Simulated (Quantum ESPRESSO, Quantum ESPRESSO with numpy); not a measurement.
# Strain and the band edges of BeH2 (invented, CdI2 type), part 2 of 2

What does a small strain do to the gap and valleys of BeH2 (invented, CdI2 type)? The cell was relaxed beforehand at this level; its volume lies 36.4 % under that of the starting entry.

Quantum ESPRESSO 7.5; DFT PBEsol, scalar-relativistic, plane waves, PseudoDojo norm-conserving pseudopotentials.

So far. Step 2 (Ground state): At this level the gap is 4.02 eV on the k-mesh of the self-consistent run, which can miss the band edges. Step 3 (Curvature at the band edges): The refined gap is 3.719 eV, 304 meV under the value on the ground-state mesh, which misses an extremum.

## 9. Strained cell: along x, +1 %

bands.in

```
 &control
  verbosity = 'high'
    calculation='bands',
    prefix='x',
    outdir='./tmp',
    pseudo_dir='./pseudo',
 /
 &system
  nbnd = 9
    ibrav=0,
    nat=3,
    ntyp=2,
    ecutwfc=88.0,
    occupations='fixed',
 /
 &electrons
  diago_full_acc = .true.
  diago_thr_init = 1.0d-9
    conv_thr=1.0d-10,
    mixing_beta=0.7,
    electron_maxstep=100,
 /
 ATOMIC_SPECIES
 Be      9.0122  Be.upf
 H       1.0080  H.upf
CELL_PARAMETERS angstrom
     2.334880716    0.000000000    0.000000000
    -1.167440358    2.002045559    0.000000000
     0.000000000    0.000000000    4.102859969
ATOMIC_POSITIONS crystal
 Be     0.000000000   0.000000000   0.000000000
 H      0.333136580   0.666273161   0.214443093
 H      0.666863420   0.333726839   0.785556907
K_POINTS crystal
 9
  -0.436137752  0.436137752  0.339211633 1
   0.000000000 -0.436137752  0.339211633 1
  -0.436137752  0.000000000 -0.339211633 1
  -0.487255112  0.243687907  0.000100390 1
  -0.243567205 -0.243687907  0.000100390 1
  -0.487255112  0.243567205 -0.000100390 1
  -0.243567205  0.487255112 -0.000100390 1
  -0.243687907 -0.243567205 -0.000100390 1
   0.243687907 -0.487255112 -0.000100390 1
```

Launch:

```bash
$ OMP_NUM_THREADS=1 mpirun -n 4 pw.x -nk 4 -in bands.in > bands.out
```

Output:

```text
[banner, memory and clock lines left out]
Program PWSCF v.7.5

     Atomic positions and unit cell read from directory:
     ./tmp/x.save/

     Message from routine setup:
     using ibrav=0 with symmetry is DISCOURAGED, use correct ibrav instead

     G-vector sticks info

     bravais-lattice index     =            0
     lattice parameter (alat)  =       4.4123  a.u.
     unit-cell volume          =     129.4261 (a.u.)^3
     number of atoms/cell      =            3
     number of atomic types    =            2
     number of electrons       =         6.00
[...]
k = 0.0000-0.5086 0.1930 (  1789 PWs)   bands (ev):

   -96.4182  -3.5256   1.0362   5.1243   8.6410  13.7570  15.4890  19.2402
    20.2698

          k =-0.4361-0.2543-0.1930 (  1788 PWs)   bands (ev):

   -96.4186  -3.6009   0.9260   5.0005   8.4894  14.0823  15.4687  19.2179
    20.4354

          k =-0.4873 0.0001 0.0001 (  1797 PWs)   bands (ev):

   -96.4184  -3.7775   1.2964   7.0219   8.7799  11.7568  14.0105  15.2207
    20.3821

     [... levels at further points cut ...]
          k = 0.2437-0.4262-0.0001 (  1798 PWs)   bands (ev):

   -96.4182  -3.7232   1.3545   7.0604   8.7585  11.7912  13.9618  15.2426
    20.3519

     XML data file, pseudopotentials, collected wavefunctions
```

Wall time 1 s (4 MPI ranks of Arm Neoverse V2, shared host); peak memory 0.13 GiB.

From the highest filled level of the list; bands 1 to 3 are filled. Levels at the listed points:

```tsv
k1	k2	k3	band 1 (eV)	band 2 (eV)	band 3 (eV)	band 4 (eV)	band 5 (eV)	band 6 (eV)
-0.4361	0.4361	0.3392	-97.77	-4.955	-0.4285	3.646	7.135	12.73
0	-0.4361	0.3392	-97.77	-4.88	-0.3183	3.77	7.287	12.4
-0.4361	0	-0.3392	-97.77	-4.955	-0.4285	3.646	7.135	12.73
-0.4873	0.2437	1.00e-4	-97.77	-5.132	-0.0582	5.667	7.425	10.4
-0.2436	-0.2437	1.00e-4	-97.77	-5.078	0	5.706	7.404	10.44
-0.4873	0.2436	-1.00e-4	-97.77	-5.132	-0.0582	5.667	7.425	10.4
-0.2436	0.4873	-1.00e-4	-97.77	-5.078	0	5.706	7.404	10.44
-0.2437	-0.2436	-1.00e-4	-97.77	-5.078	-1.00e-4	5.706	7.404	10.44
0.2437	-0.4873	-1.00e-4	-97.77	-5.078	-1.00e-4	5.706	7.404	10.44
```

## 10. Ground state of the strained cell: along x, -1 %

The same strain reversed: the difference of the two runs gives the linear term.

The cell differs from the one that the last finished run ended in (a 2.335 → 2.289 Å, b 2.318 → 2.306 Å, γ 120.2 → 119.8°).

relax.in

```
 &control
    calculation='relax',
    prefix='x',
    outdir='./tmp',
    pseudo_dir='./pseudo',
    tprnfor=.true.,
    tstress=.true.,
    forc_conv_thr=1.5d-04,
    etot_conv_thr=1.0d-06,
    nstep=40,
 /
 &system
    ibrav=0,
    nat=3,
    ntyp=2,
    ecutwfc=88.0,
    occupations='fixed',
    nbnd=5,
 /
 &electrons
    conv_thr=1.0d-10,
    mixing_beta=0.7,
    electron_maxstep=100,
 /
 &ions
 /
ATOMIC_SPECIES
 Be      9.0122  Be.upf
 H       1.0080  H.upf
CELL_PARAMETERS angstrom
     2.288645454    0.000000000    0.000000000
    -1.144322727    2.002045559    0.000000000
     0.000000000    0.000000000    4.102859969
ATOMIC_POSITIONS crystal
 Be     0.000000000   0.000000000   0.000000000
 H      0.333333333   0.666666667   0.215049775
 H      0.666666667   0.333333333   0.784950225
K_POINTS automatic
 9 9 4 0 0 0
```

Launch:

```bash
$ OMP_NUM_THREADS=1 mpirun -n 4 pw.x -nk 4 -in relax.in > relax.out
```

Output:

```text
[banner, memory and clock lines left out]
Program PWSCF v.7.5

     Message from routine setup:
     using ibrav=0 with symmetry is DISCOURAGED, use correct ibrav instead

     G-vector sticks info

     bravais-lattice index     =            0
     lattice parameter (alat)  =       4.3249  a.u.
     unit-cell volume          =     126.8632 (a.u.)^3
     number of atoms/cell      =            3
     number of atomic types    =            2
     number of electrons       =         6.00
[...]
bfgs converged in   5 scf cycles and   4 bfgs steps
     (criteria: energy <  1.0E-06 Ry, force <  1.5E-04 Ry/Bohr)

     End of BFGS Geometry Optimization

     Final energy             =     -30.0599050946 Ry

     File ./tmp/x.bfgs deleted, as requested
Begin final coordinates

ATOMIC_POSITIONS (crystal)
[...]
H                0.3335075276        0.6670150562        0.2156681402
H                0.6664924724        0.3329849438        0.7843318598
End final coordinates

     XML data file, charge density, pseudopotentials, collected wavefunctions
[key lines of the parts left out:]
!    total energy              =     -30.05990509 Ry
convergence has been achieved in   5 iterations
```

Elapsed: 7.9 s, on 4 MPI ranks; peak memory 0.13 GiB; 31 s of CPU time.

Hardly anything moved in the relaxation; the energy changed by under 0.2 meV an atom.

## 11. Strained cell: along x, -1 %

Edit bands.in of step 9 so:

```diff
@@ -26,4 +26,4 @@
 CELL_PARAMETERS angstrom
-     2.334880716    0.000000000    0.000000000
-    -1.167440358    2.002045559    0.000000000
+     2.288645454    0.000000000    0.000000000
+    -1.144322727    2.002045559    0.000000000
      0.000000000    0.000000000    4.102859969
@@ -31,4 +31,4 @@
  Be     0.000000000   0.000000000   0.000000000
- H      0.333136580   0.666273161   0.214443093
- H      0.666863420   0.333726839   0.785556907
+ H      0.333507528   0.667015056   0.215668140
+ H      0.666492472   0.332984944   0.784331860
 K_POINTS crystal
```

Launch:

```bash
$ OMP_NUM_THREADS=1 mpirun -n 4 pw.x -nk 4 -in bands.in > bands.out
```

Output:

```text
[banner, memory and clock lines left out]
Program PWSCF v.7.5

     Atomic positions and unit cell read from directory:
     ./tmp/x.save/

     Message from routine setup:
     using ibrav=0 with symmetry is DISCOURAGED, use correct ibrav instead

     G-vector sticks info

     bravais-lattice index     =            0
     lattice parameter (alat)  =       4.3249  a.u.
     unit-cell volume          =     126.8632 (a.u.)^3
     number of atoms/cell      =            3
     number of atomic types    =            2
     number of electrons       =         6.00
[...]
k = 0.0000-0.4986 0.1892 (  1751 PWs)   bands (ev):

   -96.2266  -3.5487   1.0297   5.1234   8.6435  14.6071  15.6082  19.4736
    20.8963

          k =-0.4361-0.2493-0.1892 (  1756 PWs)   bands (ev):

   -96.2261  -3.4703   1.1425   5.2512   8.8008  14.2701  15.6377  19.5300
    20.7149

          k =-0.4873 0.0001 0.0001 (  1774 PWs)   bands (ev):

   -96.2258  -3.6176   1.5164   7.2435   9.0160  12.0120  14.2314  15.5218
    20.6723

     [... levels at further points cut ...]
          k = 0.2437-0.4177-0.0001 (  1766 PWs)   bands (ev):

   -96.2261  -3.6737   1.4542   7.1986   9.0407  11.9757  14.2715  15.5129
    20.6887

     XML data file, pseudopotentials, collected wavefunctions
```

Wall time 0.99 s (4 MPI ranks); peak memory 0.13 GiB; 3.5 s of CPU time.

From the highest filled level of the list; bands 1 to 3 are filled. Levels at the listed points:

```tsv
k1	k2	k3	band 1 (eV)	band 2 (eV)	band 3 (eV)	band 4 (eV)	band 5 (eV)	band 6 (eV)
-0.4361	0.4361	0.3392	-97.74	-4.987	-0.3738	3.735	7.284	12.75
0	-0.4361	0.3392	-97.74	-5.065	-0.4867	3.607	7.127	13.09
-0.4361	0	-0.3392	-97.74	-4.987	-0.3738	3.735	7.284	12.75
-0.4873	0.2437	1.00e-4	-97.74	-5.134	0	5.727	7.5	10.5
-0.2436	-0.2437	1.00e-4	-97.74	-5.19	-0.0623	5.682	7.525	10.46
-0.4873	0.2436	-1.00e-4	-97.74	-5.134	0	5.727	7.5	10.5
-0.2436	0.4873	-1.00e-4	-97.74	-5.19	-0.0623	5.682	7.525	10.46
-0.2437	-0.2436	-1.00e-4	-97.74	-5.19	-0.0622	5.682	7.524	10.46
0.2437	-0.4873	-1.00e-4	-97.74	-5.19	-0.0622	5.682	7.524	10.46
```

## 12. Ground state of the strained cell: along z, +1 %

A stretch along z gives the potentials and stresses for that axis.

The cell differs from the one that the last finished run ended in (a 2.289 → 2.312 Å, b 2.306 → 2.312 Å, c 4.103 → 4.144 Å, γ 119.8 → 120.0°).

Edit relax.in of step 10 so:

```diff
@@ -30,5 +30,5 @@
 CELL_PARAMETERS angstrom
-     2.288645454    0.000000000    0.000000000
-    -1.144322727    2.002045559    0.000000000
-     0.000000000    0.000000000    4.102859969
+     2.311763085    0.000000000    0.000000000
+    -1.155881542    2.002045559    0.000000000
+     0.000000000    0.000000000    4.143888569
 ATOMIC_POSITIONS crystal
```

Launch:

```bash
$ OMP_NUM_THREADS=1 mpirun -n 4 pw.x -nk 4 -in relax.in > relax.out
```

Output:

```text
[banner, memory and clock lines left out]
Program PWSCF v.7.5

     Message from routine setup:
     using ibrav=0 with symmetry is DISCOURAGED, use correct ibrav instead

     G-vector sticks info

     bravais-lattice index     =            0
     lattice parameter (alat)  =       4.3686  a.u.
     unit-cell volume          =     129.4261 (a.u.)^3
     number of atoms/cell      =            3
     number of atomic types    =            2
     number of electrons       =         6.00
[...]
bfgs converged in   6 scf cycles and   5 bfgs steps
     (criteria: energy <  1.0E-06 Ry, force <  1.5E-04 Ry/Bohr)

     End of BFGS Geometry Optimization

     Final energy             =     -30.0599901278 Ry

     File ./tmp/x.bfgs deleted, as requested
Begin final coordinates

ATOMIC_POSITIONS (crystal)
[...]
H                0.3333333330        0.6666666670        0.2129431044
H                0.6666666670        0.3333333330        0.7870568956
End final coordinates

     XML data file, charge density, pseudopotentials, collected wavefunctions
[key lines of the parts left out:]
!    total energy              =     -30.05999013 Ry
convergence has been achieved in   5 iterations
```

Wall time 5.8 s (4 MPI ranks); peak memory 0.13 GiB; 23 s of CPU time.

## 13. Strained cell: along z, +1 %

Edit bands.in of step 11 so:

```diff
@@ -26,9 +26,9 @@
 CELL_PARAMETERS angstrom
-     2.288645454    0.000000000    0.000000000
-    -1.144322727    2.002045559    0.000000000
-     0.000000000    0.000000000    4.102859969
+     2.311763085    0.000000000    0.000000000
+    -1.155881542    2.002045559    0.000000000
+     0.000000000    0.000000000    4.143888569
 ATOMIC_POSITIONS crystal
  Be     0.000000000   0.000000000   0.000000000
- H      0.333507528   0.667015056   0.215668140
- H      0.666492472   0.332984944   0.784331860
+ H      0.333333333   0.666666667   0.212943104
+ H      0.666666667   0.333333333   0.787056896
 K_POINTS crystal
```

Launch:

```bash
$ OMP_NUM_THREADS=1 mpirun -n 4 pw.x -nk 4 -in bands.in > bands.out
```

Output:

```text
[banner, memory and clock lines left out]
Program PWSCF v.7.5

     Atomic positions and unit cell read from directory:
     ./tmp/x.save/

     Message from routine setup:
     using ibrav=0 with symmetry is DISCOURAGED, use correct ibrav instead

     G-vector sticks info

     bravais-lattice index     =            0
     lattice parameter (alat)  =       4.3686  a.u.
     unit-cell volume          =     129.4261 (a.u.)^3
     number of atoms/cell      =            3
     number of atomic types    =            2
     number of electrons       =         6.00
[...]
k = 0.0000-0.5036 0.1892 (  1792 PWs)   bands (ev):

   -96.3994  -3.6148   0.9589   5.0796   8.5744  14.0975  15.3782  19.1954
    20.3578

          k =-0.4361-0.2518-0.1892 (  1792 PWs)   bands (ev):

   -96.3994  -3.6148   0.9589   5.0796   8.5744  14.0975  15.3782  19.1954
    20.3578

          k =-0.4873 0.0001 0.0001 (  1783 PWs)   bands (ev):

   -96.3991  -3.7581   1.3102   7.0287   8.8436  11.7905  13.9990  15.2177
    20.4510

     [... levels at further points cut ...]
          k = 0.2437-0.4219-0.0001 (  1783 PWs)   bands (ev):

   -96.3991  -3.7581   1.3102   7.0287   8.8436  11.7905  13.9990  15.2177
    20.4510

     XML data file, pseudopotentials, collected wavefunctions
```

Run time: 1 s. Hardware: 4 MPI ranks; peak memory 0.13 GiB.

From the highest filled level of the list; bands 1 to 3 are filled. Levels at the listed points:

```tsv
k1	k2	k3	band 1 (eV)	band 2 (eV)	band 3 (eV)	band 4 (eV)	band 5 (eV)	band 6 (eV)
-0.4361	0.4361	0.3392	-97.71	-4.925	-0.3513	3.769	7.264	12.79
0	-0.4361	0.3392	-97.71	-4.925	-0.3513	3.769	7.264	12.79
-0.4361	0	-0.3392	-97.71	-4.925	-0.3513	3.769	7.264	12.79
-0.4873	0.2437	1.00e-4	-97.71	-5.068	0	5.718	7.533	10.48
-0.2436	-0.2437	1.00e-4	-97.71	-5.068	0	5.718	7.533	10.48
-0.4873	0.2436	-1.00e-4	-97.71	-5.068	0	5.718	7.533	10.48
-0.2436	0.4873	-1.00e-4	-97.71	-5.068	0	5.718	7.533	10.48
-0.2437	-0.2436	-1.00e-4	-97.71	-5.068	0	5.718	7.533	10.48
0.2437	-0.4873	-1.00e-4	-97.71	-5.068	0	5.718	7.533	10.48
```

## 14. Ground state of the strained cell: along z, -1 %

The opposite sign, so that central differences cancel the even orders.

The cell differs from the one that the last finished run ended in (c 4.144 → 4.062 Å).

Edit relax.in of step 12 so:

```diff
@@ -32,3 +32,3 @@
     -1.155881542    2.002045559    0.000000000
-     0.000000000    0.000000000    4.143888569
+     0.000000000    0.000000000    4.061831369
 ATOMIC_POSITIONS crystal
```

Launch:

```bash
$ OMP_NUM_THREADS=1 mpirun -n 4 pw.x -nk 4 -in relax.in > relax.out
```

Output:

```text
[banner, memory and clock lines left out]
Program PWSCF v.7.5

     Message from routine setup:
     using ibrav=0 with symmetry is DISCOURAGED, use correct ibrav instead

     G-vector sticks info

     bravais-lattice index     =            0
     lattice parameter (alat)  =       4.3686  a.u.
     unit-cell volume          =     126.8632 (a.u.)^3
     number of atoms/cell      =            3
     number of atomic types    =            2
     number of electrons       =         6.00
[...]
bfgs converged in   6 scf cycles and   5 bfgs steps
     (criteria: energy <  1.0E-06 Ry, force <  1.5E-04 Ry/Bohr)

     End of BFGS Geometry Optimization

     Final energy             =     -30.0599870072 Ry

     File ./tmp/x.bfgs deleted, as requested
Begin final coordinates

ATOMIC_POSITIONS (crystal)
[...]
H                0.3333333330        0.6666666670        0.2171808414
H                0.6666666670        0.3333333330        0.7828191586
End final coordinates

     XML data file, charge density, pseudopotentials, collected wavefunctions
[key lines of the parts left out:]
!    total energy              =     -30.05998701 Ry
convergence has been achieved in   5 iterations
```

Run time: 5.7 s. Hardware: 4 MPI ranks; peak memory 0.13 GiB; 22 s of CPU time.

## 15. Strained cell: along z, -1 %

Edit bands.in of step 13 so:

```diff
@@ -28,7 +28,7 @@
     -1.155881542    2.002045559    0.000000000
-     0.000000000    0.000000000    4.143888569
+     0.000000000    0.000000000    4.061831369
 ATOMIC_POSITIONS crystal
  Be     0.000000000   0.000000000   0.000000000
- H      0.333333333   0.666666667   0.212943104
- H      0.666666667   0.333333333   0.787056896
+ H      0.333333333   0.666666667   0.217180841
+ H      0.666666667   0.333333333   0.782819159
 K_POINTS crystal
```

Launch:

```bash
$ OMP_NUM_THREADS=1 mpirun -n 4 pw.x -nk 4 -in bands.in > bands.out
```

Output:

```text
[banner, memory and clock lines left out]
Program PWSCF v.7.5

     Atomic positions and unit cell read from directory:
     ./tmp/x.save/

     Message from routine setup:
     using ibrav=0 with symmetry is DISCOURAGED, use correct ibrav instead

     G-vector sticks info

     bravais-lattice index     =            0
     lattice parameter (alat)  =       4.3686  a.u.
     unit-cell volume          =     126.8632 (a.u.)^3
     number of atoms/cell      =            3
     number of atomic types    =            2
     number of electrons       =         6.00
[...]
k = 0.0000-0.5036 0.1931 (  1757 PWs)   bands (ev):

   -96.2452  -3.4579   1.1082   5.1684   8.7127  14.2541  15.7307  19.5519
    20.7953

          k =-0.4361-0.2518-0.1931 (  1757 PWs)   bands (ev):

   -96.2452  -3.4579   1.1082   5.1684   8.7127  14.2541  15.7307  19.5519
    20.7953

          k =-0.4873 0.0001 0.0001 (  1767 PWs)   bands (ev):

   -96.2450  -3.6400   1.5010   7.2360   8.9506  11.9784  14.2423  15.5265
    20.6038

     [... levels at further points cut ...]
          k = 0.2437-0.4219-0.0001 (  1767 PWs)   bands (ev):

   -96.2450  -3.6400   1.5010   7.2360   8.9506  11.9784  14.2423  15.5265
    20.6038

     XML data file, pseudopotentials, collected wavefunctions
```

The job ended after 0.99 s (4 MPI ranks; peak memory 0.13 GiB).

From the highest filled level of the list; bands 1 to 3 are filled. Levels at the listed points:

```tsv
k1	k2	k3	band 1 (eV)	band 2 (eV)	band 3 (eV)	band 4 (eV)	band 5 (eV)	band 6 (eV)
-0.4361	0.4361	0.3392	-97.75	-4.959	-0.3928	3.667	7.212	12.75
0	-0.4361	0.3392	-97.75	-4.959	-0.3928	3.667	7.212	12.75
-0.4361	0	-0.3392	-97.75	-4.959	-0.3928	3.667	7.212	12.75
-0.4873	0.2437	1.00e-4	-97.75	-5.141	0	5.735	7.45	10.48
-0.2436	-0.2437	1.00e-4	-97.75	-5.141	0	5.735	7.45	10.48
-0.4873	0.2436	-1.00e-4	-97.75	-5.141	0	5.735	7.45	10.48
-0.2436	0.4873	-1.00e-4	-97.75	-5.141	0	5.735	7.45	10.48
-0.2437	-0.2436	-1.00e-4	-97.75	-5.141	0	5.735	7.45	10.48
0.2437	-0.4873	-1.00e-4	-97.75	-5.141	0	5.735	7.45	10.48
```

## 16. Deformation potentials

Levels of different cells share no zero. Differences between bands need none; single edges are taken against the potential at the nuclei and a deep semicore band.

This step: DFT PBEsol, scalar-relativistic, plane waves, PseudoDojo norm-conserving pseudopotentials (Quantum ESPRESSO with numpy post-processing).

This step gave:

| Property | Result |
| --- | --- |
| modulus for uniform scaling (Voigt) | 53.6 GPa |
| conduction volume potential | 1.929 eV, from the deepest semicore band |
| valence volume potential | 1.065 eV, from the deepest semicore band |
| longitudinal constants | 203.9, 203.9, 18.6 GPa, along x, y and z of the run's Cartesian frame, ions relaxed |
| effective acoustic potentials | 4.87, 3.02 eV, electrons and holes, as the scattering model takes them: the volume part, with a shear part where a uniaxial potential or b and d were obtained; below cubic symmetry the r.m.s. over the strain directions that were run, each counted once |
| bulk modulus | 15.6 GPa |
| volume deformation potential of the gap | 0.863 eV, dE_gap/dlnV |
| pressure coefficient of the gap | -267.5 meV/GPa |

Central differences at +-0.01; hydro per unit volume strain; mean over a degenerate set; potential at the nuclei: smooth potential under a Gaussian of 0.2 Å, mean over atoms; neither reference gives absolute potentials. Deformation, by row:

```tsv
strain	band	point	kx (Å⁻¹)	ky (Å⁻¹)	kz (Å⁻¹)	dE/d(strain), from the electrostatic potential at the nuclei (eV)	the same from the deepest semicore band (eV)	lowest branch less the mean (eV)	highest branch less the mean (eV)
hydro	conduction	(0,0.44,-0.34)	-1.185	0.684	0.519	-0.051	1.929	-	-
hydro	valence	Γ-K 0.73	-1.324	0	0	-0.914	1.065	-	-
xx	conduction	(0,0.44,-0.34)	-1.185	0.684	0.519	-5.871	-2.94	-	-
xx	conduction	(0,0.44,-0.34)	0	-1.369	0.519	6.71	9.64	-	-
xx	conduction	(0,0.44,-0.34)	-1.185	-0.684	-0.519	-5.871	-2.941	-	-
xx	valence	Γ-K 0.73	-1.324	0	0	-4.335	-1.404	-	-
xx	valence	Γ-K 0.73	-0.662	-1.147	0	1.685	4.616	-	-
xx	valence	Γ-K 0.73	-0.662	-1.147	0	1.68	4.611	-	-
zz	conduction	(0,0.44,-0.34)	-1.185	0.684	0.519	3.119	3.264	-	-
zz	valence	Γ-K 0.73	-1.324	0	0	-1.976	-1.831	-	-
```

One per cent more volume, by uniform scaling, moves the gap of 3.72 eV by +9 meV.

## 17. Outcome

```json
{
  "modulus for uniform scaling (Voigt)": "53.6 GPa",
  "conduction volume potential": "1.929 eV, from the deepest semicore band",
  "valence volume potential": "1.065 eV, from the deepest semicore band",
  "longitudinal constants": "203.9, 203.9, 18.6 GPa, along x, y and z of the run's Cartesian frame, ions relaxed",
  "effective acoustic potentials": "4.87, 3.02 eV, electrons and holes, as the scattering model takes them: the volume part, with a shear part where a uniaxial potential or b and d were obtained; below cubic symmetry the r.m.s. over the strain directions that were run, each counted once",
  "bulk modulus": "15.6 GPa",
  "volume deformation potential of the gap": "0.863 eV, dE_gap/dlnV",
  "pressure coefficient of the gap": "-267.5 meV/GPa"
}
```

The gap changes by 0.86 eV per unit of uniform volume strain, and by -268 meV per GPa of hydrostatic pressure. Uniform shrinking of the cell narrows the gap. Pressure strains the axes unevenly, the soft one most, so the pressure coefficient follows from the strain along each axis and is not the volume potential over the bulk modulus. Differences between bands need no reference. Shifts of a single edge depend on the reference, and neither one used here is absolute. The structure was built on a prototype and is not known to exist; its stability against other structures was not tested. Below cubic symmetry pressure strains the axes unequally, so the pressure coefficient is built from the potentials along the axes and differs from −a/B.

[Launcher and loader lines and one remark on files are left out of these logs.]

[Logs are printed without paths, hosts, clocks, repeated set-up lines and the standing remarks that a program may print on its own settings, such as how far it seeks lower states.]

[Hosts, paths, dates, database ids (printed as entryN), source tags and the programs' standing remarks are cut or masked in the printed files.]
